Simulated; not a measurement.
### Simulated STM of Rh(100)-(2x1) missing row

The cell holds 7 atoms: 7 Rh. Cell: a = 5.374 Å, b = 2.687 Å, c = 22.700 Å, α = 90.0°, β = 90.0°, γ = 90.0°. Vacuum lies along c.

```
method                                                                : plane-wave DFT, r2SCAN, built-in PAW; Tersoff-Hamann images (and 1 further level or step)
program                                                               : unnamed code
settings of one run                                                   : cutoff 500 eV, 12×22×1 k-mesh, Fermi-Dirac occupations, smearing width 0.05 eV, surface Rh(100)-(2x1) missing row, biases (-0.3, -1, -2, 0.3, 1, 2) V, heights (3.5) Å
cost                                                                  : 4 runs, 9.7 min in all on 4 threads of Arm Neoverse V1, shared host (the runs of this entry)
notes                                                                 : The program’s warnings: published levels not confirmed and xc potential rough in thin density. The in-plane cell was held at the value typed in, not relaxed. Spin-orbit coupling is left out, which matters for the bands of elements this heavy.
work function                                                         : 4.58 eV
filled states, sample bias -0.3 V, setpoint the mean density at 3.5 Å : corrugation 1.1 Å, highest over Rh
filled states, sample bias -1 V, setpoint the mean density at 3.5 Å   : corrugation 0.85 Å, highest over Rh
filled states, sample bias -2 V, setpoint the mean density at 3.5 Å   : corrugation 0.82 Å, highest over Rh
empty states, sample bias +0.3 V, setpoint the mean density at 3.5 Å  : corrugation 0.64 Å, highest over Rh
empty states, sample bias +1 V, setpoint the mean density at 3.5 Å    : corrugation 0.65 Å, highest over Rh
empty states, sample bias +2 V, setpoint the mean density at 3.5 Å    : corrugation 0.66 Å, highest over Rh
```

The bright spots lie over Rh in the filled states and over Rh in the empty states, with corrugations from 0.64 to 1.1 Å. Between 3 and 5 Å the density falls as exp(−2κz) with κ from 1.00 to 1.24 Å⁻¹, so the current drops by a factor of 7.5 to 12 per ångström.

[Logs are printed without paths, hosts, clocks, repeated set-up lines and the standing remarks that a program may print on its own settings, such as how far it seeks lower states.]

[Hosts, paths, dates, database ids (printed as entryN), source tags and the programs' standing remarks are cut or masked in the printed files.]
